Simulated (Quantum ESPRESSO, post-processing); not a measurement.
# 1T-PbI2, 1 layer: a series in the share of short-range exact exchange, part 2 of 2

Wanted: a table for 1T-PbI2, 1 layer against the share of short-range exact exchange, and what can be fitted to it.

Quantum ESPRESSO 7.5; plane-wave DFT, PBE, SG15 norm-conserving pseudopotentials.

So far. Step 2 (Relaxing cell and ions of the reference):  The last row is no step: it is a fresh SCF in the final cell with a new plane-wave basis, -0 meV from the row before.

**3. Self-consistent run, 0**

The self-consistent run of this member.

Level of this step: plane-wave DFT, PBE, SG15 norm-conserving pseudopotentials (Quantum ESPRESSO 7.5).

File m0.scf.in:

```
&control
  prefix = 'm0.scf'
  outdir = './out'
  pseudo_dir = './pseudo'
  calculation = 'scf'
  tprnfor = .true.
/
&system
  ibrav = 0
  nat = 3
  ntyp = 2
  ecutwfc = 60
  ecutrho = 240
  occupations = 'fixed'
  nbnd = 27
/
&electrons
  conv_thr = 1e-08
  mixing_beta = 0.6
  electron_maxstep = 120
/
ATOMIC_SPECIES
  I   126.9045  I_ONCV_PBE-1.2.upf
  Pb  207.2000  Pb_ONCV_PBE-1.2.upf
CELL_PARAMETERS angstrom
  4.66545086200000 0.00000000000000 0.00000000000000
  -2.33272543100000 4.04039896700000 0.00000000000000
  0.00000000000000 0.00000000000000 16.78885438200000
ATOMIC_POSITIONS crystal
  I   0.666666666700 0.333333333300 0.389090460500
  Pb  0.000000000000 0.000000000000 0.500000000000
  I   0.333333333300 0.666666666700 0.610909539500
K_POINTS automatic
  9 9 1 0 0 0
```

The run is started by

```console
$ OMP_NUM_THREADS=1 mpirun -n 8 pw.x -nk 4 -in m0.scf.in > m0.scf.out
```

Log:

```text
[banner, memory and clock lines left out]
Program PWSCF v.7.5 starts
[citation notice left out]

[...]
Message from routine setup:
[...]
bravais-lattice index     =            0
     lattice parameter (alat)  =       8.8164  a.u.
     unit-cell volume          =    2135.6768 (a.u.)^3
     number of atoms/cell      =            3
     number of atomic types    =            2
     number of electrons       =        48.00
     number of Kohn-Sham states=           27
     kinetic-energy cutoff     =      60.0000  Ry
     charge density cutoff     =     240.0000  Ry
     scf convergence threshold =      1.0E-08
     mixing beta               =       0.6000
     number of iterations used =            8  plain     mixing
     Exchange-correlation= PBE
                           (   1   4   3   4   0   0   0)

[...]
PseudoPot. # 1 for I  read from file:
     ./pseudo/I_ONCV_PBE-1.2.upf
     Pseudo is Norm-conserving, Zval = 17.0
     Generated using ONCVPSP code by D. R. Hamann
     Using radial grid of  602 points,  6 beta functions with:
                l(1) =   0
                l(2) =   0
                l(3) =   1
                l(4) =   1
                l(5) =   2
                l(6) =   2

     PseudoPot. # 2 for Pb read from file:
     ./pseudo/Pb_ONCV_PBE-1.2.upf
     Pseudo is Norm-conserving, Zval = 14.0
     Generated using ONCVPSP code by D. R. Hamann
     Using radial grid of  602 points,  8 beta functions with:
                l(1) =   0
                l(2) =   0
                l(3) =   1
                l(4) =   1
                l(5) =   2
                l(6) =   2
                l(7) =   3
                l(8) =   3

     atomic species   valence    mass     pseudopotential
     I                17.00   126.90450     I ( 1.00)
     Pb               14.00   207.20000     Pb( 1.00)

     12 Sym. Ops., with inversion, found

[...]
number of k points=    12
[...]
Dense  grid:   134197 G-vectors     FFT dimensions: (  45,  45, 160)

     Initial potential from superposition of free atoms

     starting charge      47.8489, renormalised to      48.0000

     negative rho (up, down):  3.603E-04 0.000E+00
     Starting wfcs are random

     per-process dynamical memory:    53.7 Mb

     Self-consistent Calculation

     iteration #  1     ecut=    60.00 Ry     beta= 0.60
     Davidson diagonalization with overlap
     ethr =  1.00E-02,  avg # of iterations = 10.8

     Threshold (ethr) on eigenvalues was too large:
     Diagonalizing with lowered threshold

     Davidson diagonalization with overlap
     ethr =  1.52E-04,  avg # of iterations =  2.1

     negative rho (up, down):  1.827E-05 0.000E+00

     total energy              =    -510.37862389 Ry
     estimated scf accuracy    <       0.06723070 Ry

     iteration #  2     ecut=    60.00 Ry     beta= 0.60
[...]
negative rho (up, down):  1.072E-05 0.000E+00

[...]
total energy              =    -510.39251279 Ry
     estimated scf accuracy    <       0.06007633 Ry

     iteration #  3     ecut=    60.00 Ry     beta= 0.60
[...]
negative rho (up, down):  1.432E-06 0.000E+00

[...]
total energy              =    -510.40527028 Ry
     estimated scf accuracy    <       0.00123583 Ry

     iteration #  4     ecut=    60.00 Ry     beta= 0.60
[...]
negative rho (up, down):  8.316E-08 0.000E+00

[...]
total energy              =    -510.40550463 Ry
     estimated scf accuracy    <       0.00007447 Ry

     iteration #  5     ecut=    60.00 Ry     beta= 0.60
[...]
total energy              =    -510.40552035 Ry
     estimated scf accuracy    <       0.00000436 Ry

     iteration #  6     ecut=    60.00 Ry     beta= 0.60
[...]
total energy              =    -510.40552122 Ry
     estimated scf accuracy    <       0.00000012 Ry

     iteration #  7     ecut=    60.00 Ry     beta= 0.60
[...]
End of self-consistent calculation

          k = 0.0000 0.0000 0.0000 ( 16771 PWs)   bands (ev):

   -45.1204 -45.1204 -45.1204 -45.1204 -45.1159 -45.1159 -45.1158 -45.1158
   -45.1133 -45.1133 -17.4762 -17.4762 -17.4711 -17.4633 -17.4633 -13.1778
   -12.6964  -8.0830  -2.4428  -2.3064  -2.3064  -2.0780  -2.0780  -1.9424
     0.9361   1.8785   1.8785

          k = 0.0000 0.1283 0.0000 ( 16689 PWs)   bands (ev):

   -45.1204 -45.1204 -45.1204 -45.1204 -45.1159 -45.1159 -45.1158 -45.1158
   -45.1133 -45.1133 -17.4795 -17.4750 -17.4700 -17.4640 -17.4628 -13.1311
   -12.6717  -8.1346  -2.7621  -2.4603  -2.4467  -2.3123  -2.0451  -1.6705
     1.2507   1.8461   1.9923

[...]
highest occupied, lowest unoccupied level (ev):    -1.5789    0.9361

!    total energy              =    -510.40552126 Ry
     estimated scf accuracy    <          8.7E-09 Ry

     The total energy is the sum of the following terms:
     one-electron contribution =   -1251.46529692 Ry
     hartree contribution      =     617.09581716 Ry
     xc contribution           =     -53.24803485 Ry
     ewald contribution        =     177.21199335 Ry

     convergence has been achieved in   7 iterations

     Forces acting on atoms (cartesian axes, Ry/au):

     atom    1 type  1   force =     0.00000000    0.00000000   -0.00055650
     atom    2 type  2   force =     0.00000000    0.00000000    0.00000000
     atom    3 type  1   force =    -0.00000000   -0.00000000    0.00055650

     Total force =     0.000787     Total SCF correction =     0.000369
     SCF correction compared to forces is large: reduce conv_thr to get better values

[...]
```

Elapsed: 13 s, on 8 MPI ranks of Arm Neoverse V2, shared host; peak memory 0.84 GiB; 1.7 min of CPU time.

This step gave:

* free energy: -6944.4209 eV
* valence top, on the run's zero: -1.579 eV
* conduction bottom, on the run's zero: 0.9361 eV
* gap by band count: 2.515 eV

**4. Potential by pp.x, 0**

plot_num = 11 writes the bare and Hartree potential, from which vacuum levels or, in a crystal, the mean potential are read.

File m0.pot.in:

```
&inputpp
  prefix = 'm0.scf'
  outdir = './out'
  filplot = 'm0.pot.dat'
  plot_num = 11
/
```

The run is started by

```console
$ OMP_NUM_THREADS=1 mpirun -n 8 pp.x -in m0.pot.in > m0.pot.out
```

Log:

```text
[banner, memory and clock lines left out]
Program POST-PROC v.7.5 starts

          URL

     ./out/m0.scf.save/

     IMPORTANT: XC functional enforced from input :
     Exchange-correlation= PBE
                           (   1   4   3   4   0   0   0)
     Any further DFT definition will be discarded
     Please, verify this is what you really want

     Calling punch_plot, plot_num =  11
     Writing data to file  m0.pot.dat
     Message from routine chdens:
     namelist plot not found or invalid, exiting
```

Run time: 0.77 s. Hardware: 8 MPI ranks; peak memory 0.09 GiB; 5.1 s of CPU time.

This step gave:

- potential in the middle of the vacuum, over the valence top: 6.482 eV

Electrostatic potential energy of an electron; zero at the highest filled level of the SCF mesh. Table of potential energy, planar mean by z:

```csv
z (Å),"potential energy, planar mean (eV)"
0,6.48
1,6.48
2,6.48
3,6.48
4,6.46
5,6.01
6,-0.828
7,-3.18
8,0.240
9,0.721
10,-6.22
11,2.07
12,6.23
13,6.47
14,6.48
15,6.48
16,6.48
```

**5. Self-consistent run, 0.1**

Level of this step: plane-wave DFT, screened hybrid with 0.1 exact exchange, SG15 norm-conserving pseudopotentials (Quantum ESPRESSO 7.5). input_dft overrides the functional of the files.

m1.scf.in, as its differences from the input of step 3:

```diff
@@ -1,3 +1,3 @@
 &control
-  prefix = 'm0.scf'
+  prefix = 'm1.scf'
   outdir = './out'
@@ -15,2 +15,8 @@
   nbnd = 27
+  input_dft = 'hse'
+  exx_fraction = 0.1
+  nqx1 = 3
+  nqx2 = 3
+  nqx3 = 1
+  ecutfock = 60
 /
```

The run is started by

```console
$ OMP_NUM_THREADS=1 mpirun -n 8 pw.x -nk 4 -in m1.scf.in > m1.scf.out
```

Log:

```text
[banner, memory and clock lines left out]
Program PWSCF v.7.5 starts
[...]
Message from routine setup:
[...]
number of electrons       =        48.00
     number of Kohn-Sham states=           27
     kinetic-energy cutoff     =      60.0000  Ry
     charge density cutoff     =     240.0000  Ry
[...]
number of k points=    12
[...]
Dense  grid:   134197 G-vectors     FFT dimensions: (  45,  45, 160)
[...]
negative rho (up, down):  3.603E-04 0.000E+00
     Starting wfcs are random
[...]
negative rho (up, down):  1.827E-05 0.000E+00
[...]
estimated scf accuracy    <       0.06723070 Ry
[...]
negative rho (up, down):  1.072E-05 0.000E+00
[...]
estimated scf accuracy    <       0.06007633 Ry
[...]
negative rho (up, down):  1.432E-06 0.000E+00
[...]
estimated scf accuracy    <       0.00123583 Ry
[...]
negative rho (up, down):  8.316E-08 0.000E+00
[...]
estimated scf accuracy    <       0.00007447 Ry
[...]
estimated scf accuracy    <       0.00000436 Ry
[...]
estimated scf accuracy    <       0.00000012 Ry
[...]
highest occupied, lowest unoccupied level (ev):    -1.5789    0.9361
!    total energy              =    -510.40552126 Ry
     estimated scf accuracy    <          8.7E-09 Ry
     convergence has been achieved in   7 iterations
[...]
estimated scf accuracy    <       0.00298442 Ry
[...]
estimated scf accuracy    <       0.00180040 Ry
[...]
estimated scf accuracy    <       0.00004347 Ry
[...]
estimated scf accuracy    <       0.00000201 Ry
[...]
estimated scf accuracy    <       0.00000009 Ry
[...]
highest occupied, lowest unoccupied level (ev):    -1.8996    0.9196
!    total energy              =    -509.71747864 Ry
     estimated scf accuracy    <          4.0E-09 Ry
     convergence has been achieved in   6 iterations
[...]
estimated scf accuracy    <       0.00000701 Ry
[...]
estimated scf accuracy    <       0.00000297 Ry
[...]
estimated scf accuracy    <       0.00000020 Ry
[...]
highest occupied, lowest unoccupied level (ev):    -1.9013    0.9242
!    total energy              =    -509.71759782 Ry
     estimated scf accuracy    <          5.7E-09 Ry
     convergence has been achieved in   4 iterations
[...]
estimated scf accuracy    <       0.00000001 Ry
[...]
highest occupied, lowest unoccupied level (ev):    -1.9012    0.9246
!    total energy              =    -509.71759814 Ry
     estimated scf accuracy    <          9.9E-10 Ry
     convergence has been achieved in   2 iterations
[...]
!!   total energy              =    -509.71759814 Ry
[...]
Total force =     0.005370     Total SCF correction =     0.000070
[...]
```

Run time: 80 s. Hardware: 8 MPI ranks; peak memory 7.1 GiB.

Numbers from this step:

* free energy: -6935.0612 eV
* valence top, on the run's zero: -1.901 eV
* conduction bottom, on the run's zero: 0.9246 eV
* gap by band count: 2.826 eV

**6. Ground state, 0.3**

Level of this step: plane-wave DFT, screened hybrid with 0.3 exact exchange, SG15 norm-conserving pseudopotentials (Quantum ESPRESSO 7.5). input_dft overrides the functional of the files.

m5.scf.in, as its differences from the input of step 5:

```diff
@@ -1,3 +1,3 @@
 &control
-  prefix = 'm1.scf'
+  prefix = 'm5.scf'
   outdir = './out'
@@ -16,3 +16,3 @@
   input_dft = 'hse'
-  exx_fraction = 0.1
+  exx_fraction = 0.3
   nqx1 = 3
```

The run is started by

```console
$ OMP_NUM_THREADS=1 mpirun -n 8 pw.x -nk 4 -in m5.scf.in > m5.scf.out
```

Log:

```text
[banner, memory and clock lines left out]
Program PWSCF v.7.5 starts
[...]
Message from routine setup:
[...]
number of electrons       =        48.00
     number of Kohn-Sham states=           27
     kinetic-energy cutoff     =      60.0000  Ry
     charge density cutoff     =     240.0000  Ry
[...]
number of k points=    12
[...]
Dense  grid:   134197 G-vectors     FFT dimensions: (  45,  45, 160)
[...]
negative rho (up, down):  3.603E-04 0.000E+00
     Starting wfcs are random
[...]
negative rho (up, down):  1.827E-05 0.000E+00
[...]
estimated scf accuracy    <       0.06723070 Ry
[...]
negative rho (up, down):  1.072E-05 0.000E+00
[...]
estimated scf accuracy    <       0.06007633 Ry
[...]
negative rho (up, down):  1.432E-06 0.000E+00
[...]
estimated scf accuracy    <       0.00123583 Ry
[...]
negative rho (up, down):  8.316E-08 0.000E+00
[...]
estimated scf accuracy    <       0.00007447 Ry
[...]
estimated scf accuracy    <       0.00000436 Ry
[...]
estimated scf accuracy    <       0.00000012 Ry
[...]
highest occupied, lowest unoccupied level (ev):    -1.5789    0.9361
!    total energy              =    -510.40552126 Ry
     estimated scf accuracy    <          8.7E-09 Ry
     convergence has been achieved in   7 iterations
[...]
estimated scf accuracy    <       0.02070976 Ry
[...]
estimated scf accuracy    <       0.00867569 Ry
[...]
estimated scf accuracy    <       0.00024581 Ry
[...]
estimated scf accuracy    <       0.00000803 Ry
[...]
estimated scf accuracy    <       0.00000032 Ry
[...]
estimated scf accuracy    <       0.00000002 Ry
[...]
highest occupied, lowest unoccupied level (ev):    -2.5695    0.8627
!    total energy              =    -508.35592430 Ry
     estimated scf accuracy    <          6.6E-10 Ry
     convergence has been achieved in   7 iterations
[...]
estimated scf accuracy    <       0.00038414 Ry
[...]
estimated scf accuracy    <       0.00012565 Ry
[...]
estimated scf accuracy    <       0.00000658 Ry
[...]
estimated scf accuracy    <       0.00000017 Ry
[...]
highest occupied, lowest unoccupied level (ev):    -2.5875    0.8944
!    total energy              =    -508.35884416 Ry
     estimated scf accuracy    <          6.1E-09 Ry
     convergence has been achieved in   5 iterations
[...]
estimated scf accuracy    <       0.00000826 Ry
[...]
estimated scf accuracy    <       0.00000243 Ry
[...]
estimated scf accuracy    <       0.00000016 Ry
[...]
highest occupied, lowest unoccupied level (ev):    -2.5889    0.9000
!    total energy              =    -508.35890028 Ry
     estimated scf accuracy    <          4.0E-09 Ry
     convergence has been achieved in   4 iterations
[...]
estimated scf accuracy    <       0.00000016 Ry
[...]
estimated scf accuracy    <       0.00000004 Ry
[...]
highest occupied, lowest unoccupied level (ev):    -2.5889    0.9011
!    total energy              =    -508.35890152 Ry
     estimated scf accuracy    <          3.8E-09 Ry
     convergence has been achieved in   3 iterations
[...]
highest occupied, lowest unoccupied level (ev):    -2.5893    0.9008
!    total energy              =    -508.35890154 Ry
     estimated scf accuracy    <          7.0E-09 Ry
     convergence has been achieved in   1 iterations
[...]
!!   total energy              =    -508.35890154 Ry
[...]
Total force =     0.017580     Total SCF correction =     0.000702
[...]
```

Run time: 2 min. Hardware: 8 MPI ranks; peak memory 7.1 GiB; 16 min of CPU time.

This step gave:

* free energy: -6916.5752 eV
* valence top, on the run's zero: -2.589 eV
* conduction bottom, on the run's zero: 0.9008 eV
* gap by band count: 3.490 eV

**7. SCF with pw.x, 0.4**

Level of this step: plane-wave DFT, screened hybrid with 0.4 exact exchange, SG15 norm-conserving pseudopotentials (Quantum ESPRESSO 7.5). input_dft overrides the functional of the files.

m6.scf.in, as its differences from the input of step 6:

```diff
@@ -1,3 +1,3 @@
 &control
-  prefix = 'm5.scf'
+  prefix = 'm6.scf'
   outdir = './out'
@@ -16,3 +16,3 @@
   input_dft = 'hse'
-  exx_fraction = 0.3
+  exx_fraction = 0.4
   nqx1 = 3
```

The run is started by

```console
$ OMP_NUM_THREADS=1 mpirun -n 8 pw.x -nk 4 -in m6.scf.in > m6.scf.out
```

Log:

```text
[banner, memory and clock lines left out]
Program PWSCF v.7.5 starts
[...]
Message from routine setup:
[...]
number of electrons       =        48.00
     number of Kohn-Sham states=           27
     kinetic-energy cutoff     =      60.0000  Ry
     charge density cutoff     =     240.0000  Ry
[...]
number of k points=    12
[...]
Dense  grid:   134197 G-vectors     FFT dimensions: (  45,  45, 160)
[...]
negative rho (up, down):  3.603E-04 0.000E+00
     Starting wfcs are random
[...]
negative rho (up, down):  1.827E-05 0.000E+00
[...]
estimated scf accuracy    <       0.06723070 Ry
[...]
negative rho (up, down):  1.072E-05 0.000E+00
[...]
estimated scf accuracy    <       0.06007633 Ry
[...]
negative rho (up, down):  1.432E-06 0.000E+00
[...]
estimated scf accuracy    <       0.00123583 Ry
[...]
negative rho (up, down):  8.316E-08 0.000E+00
[...]
estimated scf accuracy    <       0.00007447 Ry
[...]
estimated scf accuracy    <       0.00000436 Ry
[...]
estimated scf accuracy    <       0.00000012 Ry
[...]
highest occupied, lowest unoccupied level (ev):    -1.5789    0.9361
!    total energy              =    -510.40552126 Ry
     estimated scf accuracy    <          8.7E-09 Ry
     convergence has been achieved in   7 iterations
[...]
estimated scf accuracy    <       0.03269333 Ry
[...]
estimated scf accuracy    <       0.01146289 Ry
[...]
estimated scf accuracy    <       0.00034747 Ry
[...]
estimated scf accuracy    <       0.00000978 Ry
[...]
estimated scf accuracy    <       0.00000041 Ry
[...]
estimated scf accuracy    <       0.00000002 Ry
[...]
highest occupied, lowest unoccupied level (ev):    -2.9156    0.8258
!    total energy              =    -507.68144980 Ry
     estimated scf accuracy    <          7.9E-10 Ry
     convergence has been achieved in   7 iterations
[...]
estimated scf accuracy    <       0.00099952 Ry
[...]
estimated scf accuracy    <       0.00028107 Ry
[...]
estimated scf accuracy    <       0.00001383 Ry
[...]
estimated scf accuracy    <       0.00000035 Ry
[...]
estimated scf accuracy    <       0.00000001 Ry
[...]
highest occupied, lowest unoccupied level (ev):    -2.9503    0.8750
!    total energy              =    -507.68804529 Ry
     estimated scf accuracy    <          5.4E-10 Ry
     convergence has been achieved in   6 iterations
[...]
estimated scf accuracy    <       0.00003474 Ry
[...]
estimated scf accuracy    <       0.00000853 Ry
[...]
estimated scf accuracy    <       0.00000056 Ry
[...]
estimated scf accuracy    <       0.00000001 Ry
[...]
highest occupied, lowest unoccupied level (ev):    -2.9543    0.8855
!    total energy              =    -507.68824905 Ry
     estimated scf accuracy    <          4.4E-10 Ry
     convergence has been achieved in   5 iterations
[...]
estimated scf accuracy    <       0.00000125 Ry
[...]
estimated scf accuracy    <       0.00000029 Ry
[...]
estimated scf accuracy    <       0.00000002 Ry
[...]
highest occupied, lowest unoccupied level (ev):    -2.9549    0.8878
!    total energy              =    -507.68825622 Ry
     estimated scf accuracy    <          4.9E-10 Ry
     convergence has been achieved in   4 iterations
[...]
estimated scf accuracy    <       0.00000004 Ry
[...]
highest occupied, lowest unoccupied level (ev):    -2.9550    0.8880
!    total energy              =    -507.68825647 Ry
     estimated scf accuracy    <          9.7E-09 Ry
     convergence has been achieved in   2 iterations
[...]
!!   total energy              =    -507.68825648 Ry
[...]
Total force =     0.023783     Total SCF correction =     0.000538
[...]
```

Wall time 2.1 min (8 MPI ranks); peak memory 7.1 GiB; 17 min of CPU time.

Numbers from this step:

| Property | Result |
| --- | --- |
| free energy | -6907.4506 eV |
| valence top, on the run's zero | -2.955 eV |
| conduction bottom, on the run's zero | 0.8880 eV |
| gap by band count | 3.843 eV |

**8. The series side by side**

The series in one table:

| the share of short-range exact exchange (0.25 is HSE06, 0 is PBE) | gap on the mesh (eV) | vacuum level over the valence top (eV) |
| --- | --- | --- |
| 0 | 2.515 | 6.482 |
| 0.1 | 2.826 | 6.796 |
| 0.15 | 2.987 | 6.958 |
| 0.2 | 3.151 | 7.125 |
| 0.25 | 3.319 | 7.295 |
| 0.3 | 3.49 | 7.469 |
| 0.4 | 3.843 | 7.829 |

**9. By hand**

A line through all members has gap = 2.497 + 3.320 α eV and misses single members by up to 0.018 eV; a gap of 3.02 eV, 0.5 above the first member's, would need α = (3.02 − 2.497)/3.320 = 0.16.

**10. Outcome**

```json
{"gap at a share of 0.25 (HSE06)": "3.32 eV", "gap on the mesh, at 0 and at 0.4": "2.52, 3.84 eV", "vacuum level over the valence top, at 0 and at 0.4": "6.48, 7.83 eV"}
```

What this shows: The series holds 7 members; gap at a share of 0.25 (HSE06): 3.32 eV. From 0 to 0.4 the gap on the mesh rises from 2.52 to 3.84 eV. From 0 to 0.4 the vacuum level over the valence top rises from 6.48 to 7.83 eV. The valence top sinks by 3.37 eV and the gap opens by 3.32 eV per unit share, so the valence top carries 101 % of the opening. Gaps are those of the mesh; no spin-orbit coupling; the q mesh was not tested; the geometry stays that of PBE.

[Logs are printed without paths, hosts, clocks, repeated set-up lines and the standing remarks that a program may print on its own settings, such as how far it seeks lower states.]

[Hosts, paths, dates, database ids (printed as entryN), source tags and the programs' standing remarks are cut or masked in the printed files.]

[Maps of the electrostatic potential energy from the unnamed code leave out the sawtooth potential of an applied field or a dipole correction, so their vacuum need not be flat; planar profiles and work functions include it.]
